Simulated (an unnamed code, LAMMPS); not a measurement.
# Glassy 73GeO2-27Al2O3 (mol %) (117 atoms): a short ab initio trajectory, part 3 of 3

Aim: follow glassy 73GeO2-27Al2O3 (mol %) (117 atoms) for a short time with forces from DFT, then look at structure and electrons in the last frame.

unnamed code; Kohn-Sham DFT, LDA, PAW (set soft_2), plane waves.

The cell: 24 Ge, 18 Al and 75 O. The quench rate of 10 K/ps far exceeds what a furnace or splat quench reaches. The network of bonds at the start is that of the classical potential that made the cell. Only the Γ point is sampled, in a cell whose shortest periodic width is 12 Å.

So far, density (g/cm³): step 4 (structure statistics late in the run) 3.51.

### Step 5. Single point at the last frame (continued)

Density of states as counts of states in windows of 1 eV (from the Fermi level), total and the larger projections:

```csv
from (eV),to (eV),total,O p,Ge p,Ge s
-14,-11,0.0,0.0,0.0,0.0
-11,-10,1.6,0.9,0.0,0.5
-10,-9,12.0,6.8,0.4,3.8
-9,-8,12.3,7.2,0.7,3.1
-8,-7,14.6,9.0,1.0,2.8
-7,-6,23.2,16.5,2.3,1.3
-6,-5,44.4,33.1,6.6,0.5
-5,-4,49.6,38.7,5.5,0.3
-4,-3,55.0,45.6,3.3,0.3
-3,-2,78.8,70.9,2.4,0.2
-2,-1,98.4,93.1,1.4,0.2
-1,0,58.9,56.4,0.5,0.1
0,1,1.2,1.2,0.0,0.0
1,2,0.0,0.0,0.0,0.0
2,3,2.0,0.3,0.0,0.8
3,4,10.2,2.8,0.9,3.8
4,5,16.1,4.1,1.9,5.5
```

The curve was stored every 0.100 eV, coarse against its broadening of 0.08 eV, so these counts are rough.

With fixed occupations the program's Fermi level is the highest filled level; weight inside the gap is the broadening of levels at its edges.

Between -25 and -14 eV lie 390 more states.

The levels nearest the highest filled one (over half full), pooled over k-points and spins:

```csv
level less the highest filled one (eV),occupation
-0.351,2
-0.327,2
-0.271,2
-0.217,2
-0.203,2
0,2
2.18,0
3.27,0
3.43,0
3.54,0
3.77,0
3.83,0
```

Electrostatic potential energy in the bc plane at fractional x = 0.383, with atoms of Ge and Al and O within 0.2 Å of it. With pseudopotentials it is smooth inside the atoms' cores, unlike the true potential.

Ten even steps from '0' (-33 eV) to '9' (11 eV), each cell a mean:
```
999999999999999998300599999999998
999999999999999999856899999999999
999999999999999999999999999977899
999998888999999999999999999721488
899987556899999999999999999842467
889873113789999999999999999975446
899873113689999999987579999986557
999986446889999999872017999998888
999998731488889999874138999999889
999999600055457899988899999998679
999999842320004799999999999999899
999999998720002789999999998899999
889999999852125899999999999999999
004999999952378999999998679999995
003999999810059999999997568999984
668999999841279999999987667888888
999999998656789999999874555788889
999999987444689999998764765543689
999984236545665799986565555610489
888870006877600167788788778865788
888885359999710154467899999887778
788889999999987753357899999988776
279999999999999876557899999998720
489999999999999988301699999999841
```
Columns run along b (11.8 Å; values clipped at the 3rd and 97th percentile), rows up along c (11.8 Å). Atoms in or near the plane, at fractional coordinates: Ge at (0.37, 0.52), Al at (0.75, 0.27), O at (0.02, 0.40), O at (0.19, 0.18), O at (0.35, 0.38), O at (0.25, 0.60), O at (0.59, 0.98), O at (0.43, 0.16).

Valence density in the bc plane at fractional x = 0.383, with atoms of Ge and Al and O within 0.2 Å of it. It is the smooth field of the valence electrons, not physical close to the nuclei.

Ten steps, logarithmic in the rise over the least value, from '0' (0 e/Å³) to '9' (31 e/Å³), each cell a mean:
```
100000000000000002466410000000112
000000000000000001233200000000000
000000000000000000000000000123210
000000011100000000000000001245320
000001222210000000000000000244321
011112443110000000000000000122221
000112442100000000012331000001111
000001222110000000124552100001110
000001245421000000124542000012221
000001356532221100011110000012331
000000244436862100000000000011211
000000011138972100000000000000000
221000000124531000000001111000001
564200000134421000000012331000013
664200000256631000000012332000024
332100000245421000000001211000012
110000000112210000000010001111111
000001211000111000012221001244310
000024542101233210023331001355420
000135653101356531112221001233210
100124442001256532211100000011111
210001110000122222221000000000123
421000000000000011232100000001245
420000000000000002455310000000245
```
Columns run along b (11.8 Å), rows up along c (11.8 Å). Atoms in or near the plane, at fractional coordinates: Ge at (0.37, 0.52), Al at (0.75, 0.27), O at (0.02, 0.40), O at (0.19, 0.18), O at (0.35, 0.38), O at (0.25, 0.60), O at (0.59, 0.98), O at (0.43, 0.16).

Mean intrinsic-atomic-orbital charges: Al +1.31, Ge +1.53, O -0.80 e. The largest share in the top eV of filled states is O p (97 % of the projected weight), and in the lowest eV of empty states Ge s (40 % of the projected weight).

Local excerpt of 13 atoms (numbers count through the whole input) about O93, whose charge lies farthest from its element's mean; x, y, z are measured from there.

```csv
atom,x,y,z,distance (Å),bonds,intrinsic-atomic-orbital charge (e),Fx,Fy,Fz (eV/Å)
O93,0.00,0.00,0.00,0.00,3,-0.94,-0.79,0.31,-0.99
Al27,0.81,0.76,1.26,1.68,4,1.32,0.58,1.99,0.58
Al28,-0.59,-1.52,0.45,1.70,4,1.33,-0.59,-1.02,0.38
Al42,-1.41,0.39,-1.11,1.84,5,1.32,0.83,1.43,-0.27
O49,-1.91,-1.26,-0.69,2.38,3,-0.92,-0.82,-0.24,0.31
O45,-0.08,1.17,-2.21,2.51,3,-0.88,-0.67,0.77,1.22
O57,1.84,-0.52,1.76,2.60,2,-0.82,0.59,-0.61,0.01
O82,1.74,1.97,0.20,2.63,3,-0.81,-0.53,0.43,-0.03
O62,-0.42,1.72,2.04,2.70,2,-0.92,0.41,-0.54,-0.24
O107,-1.03,-1.64,2.11,2.86,2,-0.80,-0.23,0.55,0.77
O113,0.24,-2.85,-0.13,2.87,2,-0.82,1.01,-1.30,-1.23
Al25,0.73,2.53,-1.25,2.91,4,1.29,0.73,-0.55,-1.56
O48,-2.42,1.65,-0.16,2.94,3,-0.89,0.92,-0.12,0.70
```

The column of bonds counts only the pairs O-Ge within 2.27 Å, O-Al within 2.27 Å; other neighbours, such as metal atoms beside each other in a compound, aren't counted, and periodic images can show an atom twice.

### Step 6. Outcome

| Item | Value |
| --- | --- |
| mean temperature, second half | 460.8 K |
| temperature swing, second half | 30 K |
| slope of the conserved energy against time, by least squares | -0.1027 meV/atom/ps |
| free energy per atom | -1299.9674 eV/atom |
| pressure | -4.056 GPa |
| r.m.s. force component | 0.9622 eV/Å |
| gap (highest filled to lowest empty level) | 2.183 eV |
| wall time of the 2 DFT runs | 26 min |

In words: Over the second half of 102 fs the temperature averages 461 K, falling from about 504 to 427 K (means over the first and last quarter of that half). The conserved energy stays within 0.047 meV/atom, peak to peak. The mean temperature of 461 K lies well off the 400 K of the input, so the thermostat hasn't yet brought the run to equilibrium. The count of bonds goes from 169 in the first frame to 171 in the last, by one set of cutoffs: 0 pairs passed out of them and 2 came within. The run spans 0.10 ps, too short for its means to be equilibrium values. Counting bonds as in the table, 89 % of Al atoms have 4, 96 % of Ge atoms have 4 and 72 % of O atoms have 2 bonded neighbours. 72 % of the oxygens bridge two formers (Ge and Al) and 0 % are non-bridging; 28 % join three.

The highest filled and lowest empty levels differ by 2.18 eV (at Γ alone); a local or semilocal functional tends to put such gaps too low. In a disordered cell it changes from sample to sample, and tail or defect levels can set it.

**Limits.** The network of bonds at the start is that of the classical potential that made the cell; in DFT 0 of its 169 bonded pairs passed out of the cutoffs and 2 came within them. The pressure of -4.1 GPa is that of one thermal frame at a volume set beforehand, without the kinetic term.

Wall times in the study that this comes from, which may hold more runs than are used here (Al6Ge8O25, 117 atoms), on shared hosts:

| program | run | level | k-mesh | cutoff | hardware | wall time |
| --- | --- | --- | --- | --- | --- | --- |
| unnamed code | dynamics of 102 steps | LDA | 1×1×1 | 420 eV | 4 threads of Arm Neoverse V1 | 25 min |
| unnamed code | SCF and DOS | LDA | 1×1×1 | 420 eV | 4 threads of Arm Neoverse V1 | 52 s |

[Logs are printed without paths, hosts, clocks, repeated set-up lines and the standing remarks that a program may print on its own settings, such as how far it seeks lower states.]

[Hosts, paths, dates, database ids (printed as entryN), source tags and the programs' standing remarks are cut or masked in the printed files.]
